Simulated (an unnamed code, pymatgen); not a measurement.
**What cell gives these lines?**

Radiation: neutrons of λ = 1.225 Å. One phase. Its formula is Y2MnNi2.

Simulated with pymatgen: kinematic powder neutron diffraction, constant wavelength, bound coherent scattering lengths of natural elements, Lorentz factor 1/(sin² θ cos θ), nuclear scattering alone; isotropic B of 0.79 Å² (Y), 0.87 Å² (Ni) and 0.96 Å² (Mn). Listed are lines of intensity 2 or more between 10° and 55°, the first 20.

2θ in degrees (relative intensity): 10.705 (84), 19.368 (6.8), 21.505 (11), 21.973 (33), 24.687 (6.7), 27.356 (23), 28.938 (13), 31.421 (100), 32.967 (28), 37.718 (16), 38.395 (3.1), 38.827 (16), 39.319 (12), 40.391 (11), 42.729 (22), 43.743 (2.6), 43.828 (5.3), 44.078 (16), 44.811 (5.0), 46.556 (3.6)

Q: What are the crystal system, the lattice parameters and the possible space groups?

The lines index on orthorhombic axes, where 1/d² = h²/a² + k²/b² + l²/c². Least squares over the listed lines gives 1/a² = 0.069626, 1/b² = 0.005799 and 1/c² = 0.073621 Å⁻².

```
2θ (°)  1/d² obs  hkl  1/d² calc
10.705   0.02319  020    0.02319
19.368   0.07542  110    0.07543
21.505   0.09278  040    0.09278
21.973   0.09681  021    0.09682
24.687   0.12181  130    0.12181
27.356   0.14905  111    0.14905
28.938   0.16641  041    0.16640
31.421   0.19544  131    0.19544
32.967   0.21460  150    0.21459
37.718   0.27851  200    0.27851
38.395   0.28822  151    0.28822
38.827   0.29449  002    0.29449
39.319   0.30170  220    0.30170
40.391   0.31768  022    0.31768
42.729   0.35376  170    0.35376
43.743   0.36991  112    0.36991
43.828   0.37128  240    0.37128
44.078   0.37532  221    0.37532
44.811   0.38726  042    0.38726
46.556   0.41630  132    0.41630
```

Cell: a = 3.7898 Å, b = 13.1321 Å, c = 3.6855 Å; volume 183.4 Å³. The axes may be named in another order, which changes the symbols below.

All indices obey h+k=2n, so the lattice is C-centred (C). The space group sets no further condition on zones or rows. Absences alone leave C222, Cmm2, C2mm, Cm2m and Cmmm; intensities must choose among them. The listed lines don't settle it: they also obey conditions that the true group lacks (for one, h0l: l=2n), since the lines that break them are weak, overlapped or out of range. Groups such as Cmc2_1, C2cm, Cmcm and C222_1, each with conditions of its own, can't be excluded from this list.

In the model, 2 formula units of Y2MnNi2 fill the cell, 18.3 Å³ a site, density 6.34 g/cm³.

The pattern was computed from this structure, Y2MnNi2, Cmmm (no. 65):

| site | atom | x | y | z |
| --- | --- | --- | --- | --- |
| 4j | Y | 0 | 0.3708 | 1/2 |
| 4i | Ni | 1/2 | 0.3046 | 0 |
| 2a | Mn | 0 | 0 | 0 |

A made-up structure: cell and coordinates come from a PBEsol relaxation of a made-up starting structure.

Wall times of the underlying runs (Y2MnNi2), all on 4 threads of Arm Neoverse V1, shared host:

| program | run | level | atoms | k-mesh | cutoff | wall time |
| --- | --- | --- | --- | --- | --- | --- |
| pymatgen | neutron powder pattern | – | – | – | – | 1.4 s |
| unnamed code | cell relaxation | PBEsol, spin-polarised | 5 | 8×8×8 | 420 eV | 2.4 min |

[Logs are printed without paths, hosts, clocks, repeated set-up lines and the standing remarks that a program may print on its own settings, such as how far it seeks lower states.]

[A formula made up here can match a known compound.]
